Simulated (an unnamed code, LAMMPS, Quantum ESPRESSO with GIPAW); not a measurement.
# 29Si and 17O NMR of a model of zirconosilicate glass, part 3 of 3

LAMMPS, the unnamed code and Quantum ESPRESSO with GIPAW; PBE.

So far. Step 3 (Field gradients): Electrostatic potential energy in the ac plane at fractional y = 0.970, with atoms of Si and Ca and O within 0.2 Å of it. With pseudopotentials it is smooth inside the atoms' cores, unlike the true potential.

### Step 5. Magnetic response

Level of this step: DFT, PBE, plane-wave PAW (pslibrary 1.0.0 recipes), scalar-relativistic, GIPAW shieldings (Quantum ESPRESSO with GIPAW).

Linear response to a magnetic field of long wavelength gives the induced current, and from it the shielding tensor of every atom at once.

nmr.in reads:

```
&inputgipaw
  job = 'nmr'
  prefix = 'x'
  tmp_dir = './tmp/'
  restart_mode = 'from_scratch'
  verbosity = 'low'
  q_gipaw = 0.01
  spline_ps = .true.
  conv_threshold = 1.0d-12
  use_nmr_macroscopic_shape = .false.
  pawproj(1) = .true.
  pawproj(2) = .true.
  pawproj(3) = .true.
  pawproj(4) = .true.
/
```

On the command line:

```
$ mpirun -np 4 gipaw.x -in nmr.in > nmr.out
```

Output:

```text
[banner, memory and clock lines left out]
[a note of our patched build left out]

     Parallelizing q-star over 1 images

     IMPORTANT: XC functional enforced from input :
     Exchange-correlation= PBE
                           (   1   4   3   4   0   0   0)
     Any further DFT definition will be discarded
     Please, verify this is what you really want

     Check: negative core charge=   -0.000004
[...]
projs nearly linearly dependent: l=0  n1,n2= 1, 2  s=  0.99376264
[...]
projs nearly linearly dependent: l=0  n1,n2= 1, 2  s=  0.99170024
[...]
alpha_pv=     94.6790 eV

     spline_ps is .false., expect some extrapolation errors

     q-space interpolation up to    60.00 Rydberg

     GIPAW job: nmr
     NMR macroscopic correction: no
[...]
Computing the magnetic susceptibility     isolve=0    ethr=  0.1000E-11
     Starting from scratch
     k-point #    1 of     4      pool #  1
[...]
End of magnetic susceptibility calculation

     f-sum rule (1st term):
          -173.2117          0.0126          0.0018
             0.0122       -173.1594          0.0049
             0.0016          0.0048       -173.1649

     f-sum rule (2nd term):
            -3.6934         -0.0121         -0.0013
            -0.0122         -3.7311         -0.0064
            -0.0013         -0.0065         -3.7356

     f-sum rule (should be  -176.9121):
          -176.9051          0.0004          0.0005
             0.0000       -176.8905         -0.0015
             0.0003         -0.0016       -176.9005

[... susceptibilities left out ...]
     Contributions to the NMR chemical shifts: -------------------------------

     Macroscopic shape contribution in ppm:                    0.00
             0.0000          0.0000          0.0000
             0.0000          0.0000          0.0000
             0.0000          0.0000          0.0000

     Core contribution in ppm:

     Atom  1  Zr  pos: (  0.725433  0.344786  0.159204)  core sigma:        3668.09
     Atom  2  Zr  pos: (  0.710672  0.727711  0.537659)  core sigma:        3668.09
     Atom  3  Si  pos: (  0.990115  0.670630  0.931295)  core sigma:         837.79
     Atom  4  Si  pos: (  0.730430  1.017436  0.912229)  core sigma:         837.79
     Atom  5  Si  pos: (  0.382699  0.517910  0.886124)  core sigma:         837.79
     Atom  6  Si  pos: (  0.451940  0.980315  0.226858)  core sigma:         837.79
     Atom  7  Si  pos: (  0.060500  1.026883  0.365058)  core sigma:         837.79
     Atom  8  Ca  pos: (  0.892965  0.292370  0.625637)  core sigma:        1265.05
     Atom  9  Ca  pos: (  0.240581  1.036815  0.873591)  core sigma:        1265.05
     Atom 10  Ca  pos: (  0.395760  0.343936  0.504014)  core sigma:        1265.05
     Atom 11  O   pos: (  0.700346  0.458886  0.423721)  core sigma:         271.07
     Atom 12  O   pos: (  0.221441  0.991706  0.195152)  core sigma:         271.07
     Atom 13  O   pos: (  0.519989  0.152655  0.280153)  core sigma:         271.07
     Atom 14  O   pos: (  0.279597  0.325316  0.811133)  core sigma:         271.07
     Atom 15  O   pos: (  0.220974  0.690357  0.914013)  core sigma:         271.07
[...]
Atom 27  O   pos: (  0.509495  0.807330  0.356076)  core sigma:         271.07

     Bare contribution in ppm:

     Atom  1  Zr  pos: (  0.725433  0.344786  0.159204)  bare sigma:         -27.31
[...]
Atom  2  Zr  pos: (  0.710672  0.727711  0.537659)  bare sigma:         -29.18
[...]
Atom  3  Si  pos: (  0.990115  0.670630  0.931295)  bare sigma:         -26.31
[...]
Atom  4  Si  pos: (  0.730430  1.017436  0.912229)  bare sigma:         -26.63
[...]
Atom  5  Si  pos: (  0.382699  0.517910  0.886124)  bare sigma:         -26.27
[...]
Atom  3  Si  pos: (  0.990115  0.670630  0.931295)  Total sigma:         415.91
[...]
Si      3    anisotropy:     56.31    eta:    0.7853
[...]
Atom  4  Si  pos: (  0.730430  1.017436  0.912229)  Total sigma:         407.80
[...]
Si      4    anisotropy:     45.50    eta:    0.9494
[...]
Atom  5  Si  pos: (  0.382699  0.517910  0.886124)  Total sigma:         412.35
[...]
Si      5    anisotropy:    -50.76    eta:    0.9224
[...]
Atom  6  Si  pos: (  0.451940  0.980315  0.226858)  Total sigma:         416.32
[...]
Si      6    anisotropy:     66.12    eta:    0.6437
[...]
Atom  7  Si  pos: (  0.060500  1.026883  0.365058)  Total sigma:         411.69
[...]
Si      7    anisotropy:    -43.10    eta:    0.8876
[...]
Atom  8  Ca  pos: (  0.892965  0.292370  0.625637)  Total sigma:        1068.66
[...]
Ca      8    anisotropy:    -89.83    eta:    0.2906
[...]
Atom  9  Ca  pos: (  0.240581  1.036815  0.873591)  Total sigma:        1117.85
[...]
Ca      9    anisotropy:     92.24    eta:    0.9713
[...]
Atom 10  Ca  pos: (  0.395760  0.343936  0.504014)  Total sigma:        1086.81
[...]
Ca     10    anisotropy:     76.00    eta:    0.2878
[...]
Atom 11  O   pos: (  0.700346  0.458886  0.423721)  Total sigma:        -167.21
[...]
O      11    anisotropy:    172.21    eta:    0.5290
[...]
Atom 12  O   pos: (  0.221441  0.991706  0.195152)  Total sigma:         181.80
[...]
O      12    anisotropy:     45.56    eta:    0.6713
[...]
Atom 13  O   pos: (  0.519989  0.152655  0.280153)  Total sigma:          86.57
[...]
O      13    anisotropy:    -71.06    eta:    0.3855
[...]
Atom 14  O   pos: (  0.279597  0.325316  0.811133)  Total sigma:          91.45
[...]
O      14    anisotropy:    -68.51    eta:    0.7818
[...]
Atom 15  O   pos: (  0.220974  0.690357  0.914013)  Total sigma:         181.32
[...]
O      15    anisotropy:     41.57    eta:    0.5203
[...]
Atom 16  O   pos: (  0.910403  0.596352  0.731606)  Total sigma:          82.05
[...]
O      16    anisotropy:    -81.40    eta:    0.2043
[...]
Atom 17  O   pos: (  0.924158  0.177090  0.295907)  Total sigma:          69.98
[...]
O      17    anisotropy:    120.06    eta:    0.3301
[...]
Atom 18  O   pos: (  0.540724  0.966499  1.037643)  Total sigma:         176.05
[...]
O      18    anisotropy:     34.06    eta:    0.4607
[...]
Atom 19  O   pos: (  0.673601  0.985266  0.695608)  Total sigma:         104.11
[...]
O      19    anisotropy:    108.28    eta:    0.5923
[...]
Atom 20  O   pos: (  0.156270  0.079123  0.540500)  Total sigma:          98.99
[...]
O      20    anisotropy:     49.06    eta:    0.9271
[...]
Atom 21  O   pos: (  0.507186  0.488338  1.073303)  Total sigma:          61.46
[...]
O      21    anisotropy:    240.05    eta:    0.3151
[...]
Atom 22  O   pos: (  0.922569  0.893767  0.960083)  Total sigma:         176.48
[...]
O      22    anisotropy:     36.74    eta:    0.5380
[...]
Atom 23  O   pos: (  0.938821  0.843301  0.412471)  Total sigma:          40.40
[...]
O      23    anisotropy:    283.32    eta:    0.1851
[...]
Atom 24  O   pos: (  0.915662  0.530382  0.075812)  Total sigma:          39.27
[...]
O      24    anisotropy:    284.72    eta:    0.2893
[...]
Atom 25  O   pos: (  0.502391  0.592211  0.705597)  Total sigma:          75.99
[...]
O      25    anisotropy:     67.04    eta:    0.5896
[...]
Atom 26  O   pos: (  0.787907  0.203805  0.929900)  Total sigma:          91.50
[...]
O      26    anisotropy:     88.37    eta:    0.2447
[...]
Atom 27  O   pos: (  0.509495  0.807330  0.356076)  Total sigma:          56.07
[...]
O      27    anisotropy:    252.39    eta:    0.3769
[...]
```

This build of gipaw.x prints that it isn't audited and that its numbers are no references by themselves.

The f-sum rule, a check on cutoff and mesh, is missed by at most 0.022 electrons on its diagonal, or 8.0e-4 an atom.

### Step 6. NMR parameters atom by atom

To read the numbers as a spectroscopist would, each atom is sorted by its first and second neighbours.

Shifts follow from reference lines fitted to measured solids with this functional and these files. 29Si: δ = (307.6 − σ) / 1.246, zero at TMS, fitted to 11 measured sites in Al2Si2O5(OH)4, Al2SiO5, BaSiO3, Li2Si2O5, LiAlSi2O6, Mg3Si4O10(OH)2, Na2Si2O5, SiO2 and SrLi2SiO4 and others, with a scatter of 1.4 ppm (standard error over the points kept). Those crystals were relaxed in atoms and cell by the unnamed code on the PAW set used for this model (soft_1). The σ that goes into the line is σ_iso plus the shape term of a spherical sample, 6.7 ppm here. No line is used for 43Ca: fewer than four measured compounds were at hand. The silicon line rests on four-coordinate oxides alone.

The shieldings hold no macroscopic shape term. Neighbours count within bond cut-offs, each next neighbour once, also across a shared edge; Qn counts bridges to any network cation, and angles are those at anions between two network cations; modifiers count anions within a fixed reach (Li 2.6, Na and Ca 3.0, Sr 3.2, Ba 3.4, K 3.45 Å to O), and bonds to H stay out of an anion's mean; (×n) marks like atoms. Qn is a tetrahedron with n bridging anions; a number in brackets is a coordination number. C_Q is for 17O, 43Ca and 91Zr.

```tsv
atom	surroundings	further	mean bond (Å)	bridge angle (°)	σ_iso (ppm)	span (ppm)	δ_iso (ppm)	C_Q (MHz)	η_Q
Zr1	Zr[6]	next 5 Si, 1 Zr	2.102	141	1655	139	-	-30.8	0.09
Zr2	Zr[6]	next 5 Si, 1 Zr	2.108	140	1649	171	-	-29.9	0.86
Si3	Q4	next 2 Si, 2 Zr	1.638	134	415.9	71.1	-92.3	-	-
Si4	Q4	next 2 Si, 2 Zr	1.642	131	407.8	59.9	-85.8	-	-
Si5	Q3	next 1 Si, 2 Zr	1.651	145	412.4	66.4	-89.4	-	-
Si6	Q4	next 2 Si, 2 Zr	1.638	134	416.3	80.3	-92.6	-	-
Si7	Q3	next 1 Si, 2 Zr	1.649	145	411.7	55.8	-88.9	-	-
Ca8	Ca[6]	-	2.478	-	1069	99	-	-4.79	0.33
Ca9	Ca[6]	-	2.462	-	1118	122	-	-4.36	0.91
Ca10	Ca[5]	-	2.399	-	1087	83	-	-8.46	0.40
O11	bridging Zr-O-Zr	near 2 Ca	2.075	136	-167.2	202.6	-	-0.46	0.68
O12	bridging Si-O-Si	near 1 Ca	1.676	126	181.8	55.8	-	-4.92	0.86
O13	bridging Si-O-Zr	near 1 Ca	1.899	131	86.6	80.2	-	-3.33	0.69
O14	non-bridging Si-O	near 2 Ca	1.649	-	91.4	86.4	-	-2.75	0.30
O15	bridging Si-O-Si	near 1 Ca	1.678	127	181.3	48.8	-	-4.91	0.82
O16	bridging Si-O-Zr	near 1 Ca	1.911	130	82.1	86.9	-	-3.54	0.63
O17	bridging Si-O-Zr	near 1 Ca	1.864	164	70.0	133.3	-	-3.17	0.36
O18	bridging Si-O-Si	near 1 Ca	1.673	137	176.1	39.3	-	-5.24	0.55
O19	bridging Si-O-Zr	near 1 Ca	1.894	126	104.1	129.7	-	-2.42	0.68
O20	non-bridging Si-O	near 3 Ca	1.660	-	99.0	64.2	-	-2.71	0.33
O21	bridging Si-O-Zr	-	1.843	146	61.5	265.3	-	-3.64	0.25
O22	bridging Si-O-Si	near 1 Ca	1.672	136	176.5	43.3	-	-5.07	0.61
O23	bridging Si-O-Zr	-	1.826	146	40.4	300.8	-	-3.54	0.11
O24	bridging Si-O-Zr	-	1.792	142	39.3	312.2	-	-3.15	0.16
O25	bridging Si-O-Zr	near 1 Ca	1.888	162	76.0	80.2	-	-3.21	0.41
O26	bridging Si-O-Zr	near 1 Ca	1.916	125	91.5	95.6	-	-2.62	0.92
O27	bridging Si-O-Zr	-	1.806	141	56.1	284.1	-	-3.32	0.20
```

Gathered by surroundings (P_Q = |C_Q| (1 + η²/3)^½):

```tsv
nucleus	surroundings	atoms	scale	mean (ppm)	range (ppm)	mean P_Q (MHz)
29Si	Q3	2	δ_iso	-89.2	-89.4 to -88.9	-
29Si	Q4	3	δ_iso	-90.2	-92.6 to -85.8	-
17O	bridging Zr-O-Zr	1	σ_iso	-167.2	-	0.49
17O	bridging Si-O-Zr	10	σ_iso	70.7	39.3 to 104.1	3.32
17O	non-bridging Si-O	2	σ_iso	95.2	91.4 to 99.0	2.77
17O	bridging Si-O-Si	4	σ_iso	178.9	176.1 to 181.8	5.45
43Ca	Ca[5]	1	σ_iso	1087	-	8.69
43Ca	Ca[6]	2	σ_iso	1093	1069 to 1118	4.90
91Zr	Zr[6]	2	σ_iso	1652	1649 to 1655	32.08
```

Simulated spectrum: 29Si MAS at 10 kHz, 20 T (169.3 MHz), lines broadened by 6 ppm; rigid lattice, with dipolar and J couplings left out.

(δ (ppm), intensity): (2.3, 0.00), (-3.0, 0.00), (-8.2, 0.00), (-13.4, 0.00), (-18.7, 0.00), (-23.9, 0.00), (-29.2, 0.02), (-34.4, 0.02), (-39.6, 0.00), (-44.9, 0.00), (-50.1, 0.00), (-55.4, 0.00), (-60.6, 0.00), (-65.8, 0.01), (-71.1, 0.01), (-76.3, 0.02), (-81.6, 0.11), (-86.8, 0.72), (-90.3, 1.00), (-92.0, 0.91), (-97.3, 0.14), (-102.5, 0.02), (-107.8, 0.01), (-113.0, 0.01), (-118.2, 0.00), (-123.5, 0.00), (-128.7, 0.00), (-134.0, 0.00), (-139.2, 0.00), (-144.4, 0.01), (-149.7, 0.02), (-154.9, 0.01), (-160.2, 0.00), (-165.4, 0.00), (-170.6, 0.00), (-175.9, 0.00), (-180.7, 0.00)

Well-separated maxima, weaker and overlapping ones left out (ppm: height): -90.3: 1.00. Spinning sidebands lie 59 ppm apart.

### Step 7. Summary of results

| Quantity | Value |
| --- | --- |
| non-bridging anions per network cation | 0.29 |
| 29Si in Q3 | 2 atoms, mean δ_iso -89.2 ppm |
| 29Si in Q4 | 3 atoms, mean δ_iso -90.2 ppm |
| 17O, bridging Zr-O-Zr | 1 atom, mean σ_iso -167.2 ppm, mean P_Q 0.49 MHz |
| 17O, bridging Si-O-Zr | 10 atoms, mean σ_iso 70.7 ppm, mean P_Q 3.32 MHz |
| 17O, non-bridging Si-O | 2 atoms, mean σ_iso 95.2 ppm, mean P_Q 2.77 MHz |
| 17O, bridging Si-O-Si | 4 atoms, mean σ_iso 178.9 ppm, mean P_Q 5.45 MHz |
| 43Ca, Ca with 5 neighbours | 1 atom, mean σ_iso 1087 ppm, mean P_Q 8.69 MHz |
| 43Ca, Ca with 6 neighbours | 2 atoms, mean σ_iso 1093 ppm, mean P_Q 4.90 MHz |
| 91Zr, Zr with 6 neighbours | 2 atoms, mean σ_iso 1652 ppm, mean P_Q 32.08 MHz |

The 27 atoms fall into 9 classes of surroundings; 29Si covers δ_iso -92.6 to -85.8 ppm over Q3 and Q4. The mean 29Si shift doesn't fall clearly at every step from Q3 to Q4 here (-1.1 ppm per bridge), as the usual order would have it; the classes hold few atoms. Non-bridging oxygens have smaller couplings than bridging ones (mean P_Q 2.8 against 3.7 MHz), as their bonds to the modifiers are more ionic. Over the 10 sites of class bridging Si-O-Zr, σ_iso rises with the mean bond length, by 4.3 ppm for each 0.01 Å (correlation +0.90). The cell grew by 2.4 % in volume. The shares of structural units belong to this one small cell, cooled at 20 K/ps, and are not those of a real glass; strain and the lack of motion tend to raise C_Q of tetrahedral and modifier sites. In tests on four oxide crystals this set-up gave field gradients 4 to 9 % above those of a second PAW code at oxygen, and 6 % below at Al in corundum. Semilocal functionals place the empty d states of Ca and Zr too low, which deshields neighbouring O and F too much. The k mesh (2×2×2, shifted) is coarse and was not converged for this cell.

[Banner, clock, file and message-heading lines were taken out of the pw.x and gipaw.x logs.]

[Logs are printed without paths, hosts, clocks, repeated set-up lines and the standing remarks that a program may print on its own settings, such as how far it seeks lower states.]

[Hosts, paths, dates, database ids (printed as entryN), source tags and the programs' standing remarks are cut or masked in the printed files.]

[Where a shifted k mesh is named, it is that of the shielding runs; field gradients and relaxations by the unnamed code can have run on the unshifted mesh.]

[This study's Quantum ESPRESSO runs used a patched development version (8.0dev).]
